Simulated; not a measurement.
Entries from a set of simulations; values are calculated unless marked as measured.

### Ta(100) + 2 layers W(100) / 4.0 Å vacuum / Ta(100): current against voltage

The cell holds 32 atoms: 30 Ta and 2 W. Cell: a = 3.303 Å, b = 3.303 Å, c = 67.241 Å, α = 90.0°, β = 90.0°, γ = 90.0°. It derives from Ta and W. Regions: left lead, 17 atoms (15 Ta and 2 W); right lead, 15 atoms (15 Ta). Vacuum lies along c.

```yaml
method: plane-wave DFT, PBE, PAW files; density and current solved under bias between two reservoirs (Landauer), atoms on ideal sites (and 1 further level or step)
program: unnamed code
settings_of_one_run: cutoff 420 eV, 6×6×1 k-mesh, Fermi-Dirac occupations, smearing width 0.1 eV, lead face Ta(100), overlayer W(100), overlayer layers 2, gap 4 A, plane to plane
cost: 1 run, 35 min in all on 4 threads of Arm Neoverse V2, shared host (the runs of this entry)
notes: The program’s warnings: xc potential rough in thin density. Spin-orbit coupling is left out, which matters for Ta and W.
conductance_at_0_v: 3.3e14 S/m²
current_density_at_minus_1_v: -1.50e14 A/m²
current_density_at_minus_0p5_v: -1.25e14 A/m²
current_density_at_0p5_v: 1.36e14 A/m²
current_density_at_1_v: 1.55e14 A/m²
voltage_drop_at_1_v: 0.930 V
```

The junction passes 1.5e14 A/m² at 1 V and has a conductance of 3.3e14 S/m² at 0 V. With 0.47 G0 per surface cell the junction passes 19 % of the leads' 2.5 channels, far from deep tunnelling.

[Logs are printed without paths, hosts, clocks, repeated set-up lines and the standing remarks that a program may print on its own settings, such as how far it seeks lower states.]

[Hosts, paths, dates, database ids (printed as entryN), source tags and the programs' standing remarks are cut or masked in the printed files.]
